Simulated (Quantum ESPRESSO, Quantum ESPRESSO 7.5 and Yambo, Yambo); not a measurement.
# HfS2 (1T monolayer): G0W0 with Yambo, start to end

Wanted: ground state, empty states, screening and self-energy for HfS2 (1T monolayer).

Main program and level: Quantum ESPRESSO 7.5 and Yambo 5.3.0; PBE and many-body steps on it, plane waves.

### Step 1. The starting structure

The cell holds 3 atoms: 1 Hf and 2 S. Its edges and angles: a = 4.079 Å, b = 4.079 Å, c = 16.000 Å, α = 90.0°, β = 90.0°, γ = 120.0°. It derives from  ([{'formula': 'HfS2', 'spacegroup': 164, 'source': 'prototype of the bulk crystal'}]). Vacuum lies along c.

The start is a generated structure, not a measured one. Spin-orbit coupling is left out unless a step names it.

### Step 2. Relaxation

This step: Quantum ESPRESSO 7.5; DFT, PBE, plane waves, norm-conserving pseudopotentials.

A relaxation at this level of theory: leftover forces would pass straight into the levels.

The input, pw.in:

```
&control
  calculation = 'vc-relax'
  prefix = 'x'
  outdir = 'o'
  pseudo_dir = 'pseudo'
  forc_conv_thr = 4e-4
  nstep = 60
/
&system
  ibrav = 0
  nat = 3
  ntyp = 2
  ecutwfc = 66.69999999999999
  nbnd = 17
  force_symmorphic = .true.
  occupations = 'smearing'
  smearing = 'fd'
  degauss = 0.002
/
&electrons
  conv_thr = 1e-9
  electron_maxstep = 80
  mixing_beta = 0.5
/
&ions
/
&cell
  press_conv_thr = 0.3
  cell_dofree = '2Dxy'
/
ATOMIC_SPECIES
  Hf 178.49 Hf.upf
  S 32.06 S.upf
CELL_PARAMETERS angstrom
  4.0792851200 -0.0000000000 0.0000000000
  -2.0396425600 3.5327645432 0.0000000000
  0.0000000000 0.0000000000 16.0000000000
ATOMIC_POSITIONS crystal
  Hf 0.0000000000 0.0000000000 0.5000000000
  S 0.3333333333 0.6666666667 0.6035980419
  S 0.6666666667 0.3333333333 0.3964019581
K_POINTS automatic
  6 6 1 0 0 0
```

On the command line:

```
$ OMP_NUM_THREADS=1 mpirun -n 16 pw.x -nk 8 -in pw.in > pw.out
```

The program printed:

```text
Program PWSCF v.7.5 starts

     This program is part of the open-source Quantum ESPRESSO suite
     for quantum simulation of materials; please cite
         "P. Giannozzi et al., J. Phys.:Condens. Matter 21 395502 (2009);
         "P. Giannozzi et al., J. Phys.:Condens. Matter 29 465901 (2017);
         "P. Giannozzi et al., J. Chem. Phys. 152 154105 (2020);
     in publications or presentations arising from this work. More details at
     Message from routine setup:
     using ibrav=0 with symmetry is DISCOURAGED, use correct ibrav instead

     Message from routine divide_et_impera:
     suboptimal parallelization: some nodes have no k-points

     bravais-lattice index     =            0
     lattice parameter (alat)  =       7.7087  a.u.
     unit-cell volume          =    1556.0206 (a.u.)^3
     number of atoms/cell      =            3
     number of atomic types    =            2
     number of electrons       =        24.00
     number of Kohn-Sham states=           17
     kinetic-energy cutoff     =      66.7000  Ry
     charge density cutoff     =     266.8000  Ry
     scf convergence threshold =      1.0E-09
     mixing beta               =       0.5000
     number of iterations used =            8  plain     mixing
     energy convergence thresh.=      1.0E-04
     force convergence thresh. =      4.0E-04
     press convergence thresh. =      3.0E-01
     Exchange-correlation= PBE
                           (   1   4   3   4   0   0   0)
     nstep                     =           60

     celldm(1)=   7.708732  celldm(2)=   0.000000  celldm(3)=   0.000000
     celldm(4)=   0.000000  celldm(5)=   0.000000  celldm(6)=   0.000000

     crystal axes: (cart. coord. in units of alat)
               a(1) = (   1.000000  -0.000000   0.000000 )
               a(2) = (  -0.500000   0.866025   0.000000 )
               a(3) = (   0.000000   0.000000   3.922256 )

     reciprocal axes: (cart. coord. in units 2 pi/alat)
               b(1) = (  1.000000  0.577350 -0.000000 )
               b(2) = (  0.000000  1.154701 -0.000000 )
               b(3) = ( -0.000000 -0.000000  0.254955 )
     Pseudo is Norm-conserving + core correction, Zval = 12.0
     Generated using ONCVPSP code by D. R. Hamann
     Using radial grid of 1656 points,  8 beta functions with:
     Pseudo is Norm-conserving + core correction, Zval =  6.0
     Generated using ONCVPSP code by D. R. Hamann
     Using radial grid of 1146 points,  6 beta functions with:
     Hf               12.00   178.49000     Hf( 1.00)
     S                 6.00    32.06000     S ( 1.00)

     12 Sym. Ops., with inversion, found

   Cartesian axes

     site n.     atom                  positions (alat units)
         1        Hf     tau(   1) = (   0.0000000   0.0000000   1.9611279  )
[...]
12 Sym. Ops., with inversion, found

   Cartesian axes

     site n.     atom                  positions (alat units)
         1        Hf     tau(   1) = (  -0.0000000   0.0000000   1.9611279  )
         2        S      tau(   2) = (  -0.0000000   0.5171312   2.3148515  )
         3        S      tau(   3) = (   0.4478488   0.2585656   1.6074044  )

     number of k points=     7  Fermi-Dirac smearing, width (Ry)=  0.0020
                       cart. coord. in units 2pi/alat
[...]
k(    6) = (   0.1860747   0.5371514   0.0000000), wk =   0.6666667
        k(    7) = (   0.3721494   0.6445817   0.0000000), wk =   0.1111111

     Dense  grid:    91771 G-vectors     FFT dimensions: (  36,  36, 160)

     Initial potential from superposition of free atoms

     starting charge      23.9981, renormalised to      24.0000
     Starting wfcs are   18 randomized atomic wfcs

     per-process dynamical memory:    40.5 Mb

     Self-consistent Calculation

[...]
total energy              =    -157.32145830 Ry
[...]
iteration # 13     ecut=    66.70 Ry     beta= 0.50

     total energy              =    -157.32145830 Ry
     estimated scf accuracy    <          4.8E-11 Ry

     iteration # 14     ecut=    66.70 Ry     beta= 0.50

     End of self-consistent calculation

[...]
k = 0.0000 0.2149 0.0000 ( 11453 PWs)   bands (ev):

[...]
4.1269

          k = 0.0000 0.4297 0.0000 ( 11474 PWs)   bands (ev):

   -63.5135 -32.1753 -32.1199 -32.0713 -13.3368 -12.8864  -5.4441  -4.6487
    -3.9347  -3.8194  -2.5345  -2.3219   0.0028   2.2258   2.4766   4.1949
     4.4225

          k =-0.0000-0.6446 0.0000 ( 11496 PWs)   bands (ev):

     [... further k-points ...]

     the Fermi energy is    -0.8439 ev

!    total energy              =    -157.32145830 Ry
     estimated scf accuracy    <          2.8E-13 Ry
     smearing contrib. (-TS)   =      -0.00000000 Ry
     internal energy E=F+TS    =    -157.32145830 Ry

     The total energy is F=E-TS. E is the sum of the following terms:
     one-electron contribution =    -523.39881767 Ry
     hartree contribution      =     261.53727602 Ry
     xc contribution           =     -41.21357176 Ry
     ewald contribution        =     145.75365511 Ry

     convergence has been achieved in  14 iterations

     Forces acting on atoms (cartesian axes, Ry/au):

[...]
atom    2 type  2   force =     0.00000000    0.00000000    0.00000523
     atom    3 type  2   force =    -0.00000000    0.00000000   -0.00000523

     Total force =     0.000007     Total SCF correction =     0.000001
     SCF correction compared to forces is large: reduce conv_thr to get better values

     Computing stress (Cartesian axis) and pressure

          total   stress  (Ry/bohr**3)                   (kbar)     P=       -0.01
[...]
-0.00000000  -0.00000010   0.00000000           -0.00       -0.02        0.00
   0.00000000   0.00000000  -0.00000010            0.00        0.00       -0.01

     XML data file, charge density, pseudopotentials, collected wavefunctions

=------------------------------------------------------------------------------=
   JOB DONE.
=------------------------------------------------------------------------------=
```

Elapsed: 62 s, on 16 MPI ranks of Intel Xeon 6975P-C (Granite Rapids), shared host; peak memory 1.5 GiB; 12 min of CPU time.

The steps of the relaxation:

```
step  energy less that of the first step (eV)  largest force (eV/Å)  volume (Å³)
   1                                   0.0000                2.7687       230.58
   2                                  -0.5259                2.4142       225.15
   3                                  -1.0431                1.9335       218.92
   4                                  -1.6405                0.9865       209.00
   5                                  -1.8789                0.8830       194.43
   6                                  -1.9138                0.2950       197.32
   7                                  -1.9255                0.2689       196.32
   8                                  -1.9373                0.2436       195.22
   9                                  -1.9527                0.2077       193.57
  10                                  -1.9712                0.1513       191.12
  11                                  -1.9879                0.0619       187.47
  12                                  -1.9913                0.0061       184.81
  13                                  -1.9913                0.0002       184.99
  14                                  -1.9909                0.0001       184.99
```

```
cell as run  before  after   change
      a (Å)   4.079  3.654  -10.4 %
      b (Å)   4.079  3.654  -10.4 %
```

The atoms that moved most (Å, along periodic axes as changes of fractional coordinates times the final cell, across vacuum about the mean position):

```
atom     dx     dy      dz  length
  S2  0.000  0.000  -0.215   0.215
  S3  0.000  0.000   0.215   0.215
```

Final coordinates:

```xyz
3
Lattice="3.6538 0.0000 0.0000 -1.8269 3.1643 0.0000 0.0000 0.0000 16.0000" Properties=species:S:1:pos:R:3
Hf    0.0000    0.0000    8.0000
S     0.0000    2.1095    9.4429
S     1.8269    1.0548    6.5571
```

### Step 3. Ground state

The ground-state density comes first.

The input, pw.in:

```
&control
  calculation = 'scf'
  prefix = 'x'
  outdir = 'o'
  pseudo_dir = 'pseudo'
  tprnfor = .true.
  tstress = .true.
/
&system
  ibrav = 0
  nat = 3
  ntyp = 2
  ecutwfc = 50.0
  nbnd = 17
  force_symmorphic = .true.
/
&electrons
  conv_thr = 1e-10
  electron_maxstep = 80
  mixing_beta = 0.5
/
ATOMIC_SPECIES
  Hf 178.49 Hf.upf
  S 32.06 S.upf
CELL_PARAMETERS angstrom
  3.6538056878 0.0000000000 0.0000000000
  -1.8269028439 3.1642885461 0.0000000000
  0.0000000000 0.0000000000 16.0000000000
ATOMIC_POSITIONS crystal
  Hf 0.0000000000 0.0000000000 0.5000000000
  S 0.3333333333 0.6666666667 0.5901837050
  S 0.6666666667 0.3333333333 0.4098162950
K_POINTS automatic
  9 9 1 0 0 0
```

The program printed:

```text
[banner, memory and clock lines left out]
Program PWSCF v.7.5 starts

     Message from routine setup:
     using ibrav=0 with symmetry is DISCOURAGED, use correct ibrav instead

     bravais-lattice index     =            0
     lattice parameter (alat)  =       6.9047  a.u.
     unit-cell volume          =    1248.3550 (a.u.)^3
     number of atoms/cell      =            3
     number of atomic types    =            2
     number of electrons       =        24.00
     number of Kohn-Sham states=           17
     kinetic-energy cutoff     =      50.0000  Ry
     charge density cutoff     =     200.0000  Ry
     scf convergence threshold =      1.0E-10
     mixing beta               =       0.5000
     number of iterations used =            8  plain     mixing
     Exchange-correlation= PBE
                           (   1   4   3   4   0   0   0)

     celldm(1)=   6.904692  celldm(2)=   0.000000  celldm(3)=   0.000000
     celldm(4)=   0.000000  celldm(5)=   0.000000  celldm(6)=   0.000000

     crystal axes: (cart. coord. in units of alat)
               a(1) = (   1.000000   0.000000   0.000000 )
               a(2) = (  -0.500000   0.866025   0.000000 )
               a(3) = (   0.000000   0.000000   4.378996 )

     reciprocal axes: (cart. coord. in units 2 pi/alat)
               b(1) = (  1.000000  0.577350 -0.000000 )
               b(2) = (  0.000000  1.154701  0.000000 )
               b(3) = (  0.000000 -0.000000  0.228363 )
     Pseudo is Norm-conserving + core correction, Zval = 12.0
     Generated using ONCVPSP code by D. R. Hamann
     Using radial grid of 1656 points,  8 beta functions with:
     Pseudo is Norm-conserving + core correction, Zval =  6.0
     Generated using ONCVPSP code by D. R. Hamann
     Using radial grid of 1146 points,  6 beta functions with:
     Hf               12.00   178.49000     Hf( 1.00)
     S                 6.00    32.06000     S ( 1.00)

     12 Sym. Ops., with inversion, found

   Cartesian axes

     site n.     atom                  positions (alat units)
         1        Hf     tau(   1) = (   0.0000000   0.0000000   2.1894979  )
         2        S      tau(   2) = (  -0.0000000   0.5773503   2.5844120  )
         3        S      tau(   3) = (   0.5000000   0.2886751   1.7945839  )

     number of k points=    12
                       cart. coord. in units 2pi/alat
        k(    1) = (   0.0000000   0.0000000   0.0000000), wk =   0.0246914
        k(    2) = (   0.0000000   0.1283001   0.0000000), wk =   0.1481481
        k(    3) = (   0.0000000   0.2566001   0.0000000), wk =   0.1481481
        k(    4) = (   0.0000000   0.3849002   0.0000000), wk =   0.1481481
        k(    5) = (   0.0000000   0.5132002   0.0000000), wk =   0.1481481
        k(    6) = (   0.1111111   0.1924501   0.0000000), wk =   0.1481481
        k(    7) = (   0.1111111   0.3207501   0.0000000), wk =   0.2962963
        k(    8) = (   0.1111111   0.4490502   0.0000000), wk =   0.2962963
        k(    9) = (   0.1111111   0.5773503   0.0000000), wk =   0.1481481
        k(   10) = (   0.2222222   0.3849002   0.0000000), wk =   0.1481481
        k(   11) = (   0.2222222   0.5132002   0.0000000), wk =   0.2962963
        k(   12) = (   0.3333333   0.5773503   0.0000000), wk =   0.0493827

     Dense  grid:    59669 G-vectors     FFT dimensions: (  32,  32, 144)

     Initial potential from superposition of free atoms

     starting charge      23.9981, renormalised to      24.0000
     Starting wfcs are   18 randomized atomic wfcs

     per-process dynamical memory:    25.1 Mb

     Self-consistent Calculation

     iteration #  1     ecut=    50.00 Ry     beta= 0.50

     Threshold (ethr) on eigenvalues was too large:
     Diagonalizing with lowered threshold

     total energy              =    -157.25745645 Ry
     estimated scf accuracy    <       0.22918764 Ry

     iteration #  2     ecut=    50.00 Ry     beta= 0.50

     total energy              =    -157.29608722 Ry
     estimated scf accuracy    <       0.09995319 Ry

     iteration #  3     ecut=    50.00 Ry     beta= 0.50

     total energy              =    -157.32027645 Ry
     estimated scf accuracy    <       0.01071530 Ry

     iteration #  4     ecut=    50.00 Ry     beta= 0.50

     total energy              =    -157.32144132 Ry
     estimated scf accuracy    <       0.00098813 Ry

     iteration #  5     ecut=    50.00 Ry     beta= 0.50

     total energy              =    -157.32156940 Ry
     estimated scf accuracy    <       0.00018559 Ry

     iteration #  6     ecut=    50.00 Ry     beta= 0.50

     total energy              =    -157.32161911 Ry
     estimated scf accuracy    <       0.00001257 Ry

     iteration #  7     ecut=    50.00 Ry     beta= 0.50

     total energy              =    -157.32162016 Ry
     estimated scf accuracy    <       0.00000150 Ry

     iteration #  8     ecut=    50.00 Ry     beta= 0.50

     total energy              =    -157.32162077 Ry
     estimated scf accuracy    <       0.00000038 Ry

     iteration #  9     ecut=    50.00 Ry     beta= 0.50

     total energy              =    -157.32162082 Ry
     estimated scf accuracy    <       0.00000002 Ry

     iteration # 10     ecut=    50.00 Ry     beta= 0.50

     total energy              =    -157.32162083 Ry
     estimated scf accuracy    <          1.0E-09 Ry

     iteration # 11     ecut=    50.00 Ry     beta= 0.50

     total energy              =    -157.32162083 Ry
     estimated scf accuracy    <          1.7E-10 Ry

     iteration # 12     ecut=    50.00 Ry     beta= 0.50

     End of self-consistent calculation

          k = 0.0000 0.0000 0.0000 (  7467 PWs)   bands (ev):

   -63.5103 -32.1374 -32.0342 -32.0342 -14.2600 -12.8743  -5.4754  -4.0997
    -4.0997  -2.3280  -1.5117  -1.5117   0.5912   0.5912   1.3455   3.8131
     4.2238

          k = 0.0000 0.1283 0.0000 (  7463 PWs)   bands (ev):

   -63.5096 -32.1334 -32.0554 -32.0389 -14.1228 -12.8855  -5.3257  -4.3641
    -4.0283  -2.3162  -2.0739  -1.8235   0.5925   0.9925   1.6125   3.5995
     4.1537

          k = 0.0000 0.2566 0.0000 (  7445 PWs)   bands (ev):

   -63.5079 -32.1235 -32.1082 -32.0510 -13.7587 -12.9094  -5.0237  -4.6861
    -3.8821  -3.5951  -2.2979  -1.9364   0.3066   1.6863   2.0972   3.4276
     4.1625

          k = 0.0000 0.3849 0.0000 (  7434 PWs)   bands (ev):

     [... further k-points ...]

     highest occupied, lowest unoccupied level (ev):    -1.5117   -0.1464

!    total energy              =    -157.32162083 Ry
     estimated scf accuracy    <          4.3E-12 Ry

     The total energy is the sum of the following terms:
     one-electron contribution =    -523.40072530 Ry
     hartree contribution      =     261.53810554 Ry
     xc contribution           =     -41.21265616 Ry
     ewald contribution        =     145.75365509 Ry

     convergence has been achieved in  12 iterations

     Forces acting on atoms (cartesian axes, Ry/au):

     atom    1 type  1   force =    -0.00000000    0.00000000    0.00000000
     atom    2 type  2   force =     0.00000000    0.00000000    0.00030944
     atom    3 type  2   force =     0.00000000    0.00000000   -0.00030944

     Total force =     0.000438     Total SCF correction =     0.000005

     Computing stress (Cartesian axis) and pressure

          total   stress  (Ry/bohr**3)                   (kbar)     P=       -0.97
  -0.00000801  -0.00000000   0.00000000           -1.18       -0.00        0.00
   0.00000000  -0.00000801   0.00000000            0.00       -1.18        0.00
   0.00000000   0.00000000  -0.00000369            0.00        0.00       -0.54

     XML data file, charge density, pseudopotentials, collected wavefunctions
```

The job ended after 4.8 s (16 MPI ranks; peak memory 1.1 GiB; 53 s of CPU time).

Numbers from this step:

```
total energy               : -2140.4697 eV
gap                        : 1.365 eV
k of the valence top       : 0, 0, 0
k of the conduction bottom : 0, 0.4444, 0
least direct gap           : 2.103 eV
pressure                   : -0.097 GPa
```

The gap is indirect, with the least direct gap 0.74 eV higher.

(Part 1 of 3 ends here.)

[Paths, hosts, dates, memory and timing lines, banners, echoed tables and standing remarks are left out of the program output.]

[Logs are printed without paths, hosts, clocks, repeated set-up lines and the standing remarks that a program may print on its own settings, such as how far it seeks lower states.]

[Runs of the session that timed out or met a known fault of the program may be left out.]

[Hosts, paths, dates, database ids (printed as entryN), source tags and the programs' standing remarks are cut or masked in the printed files.]
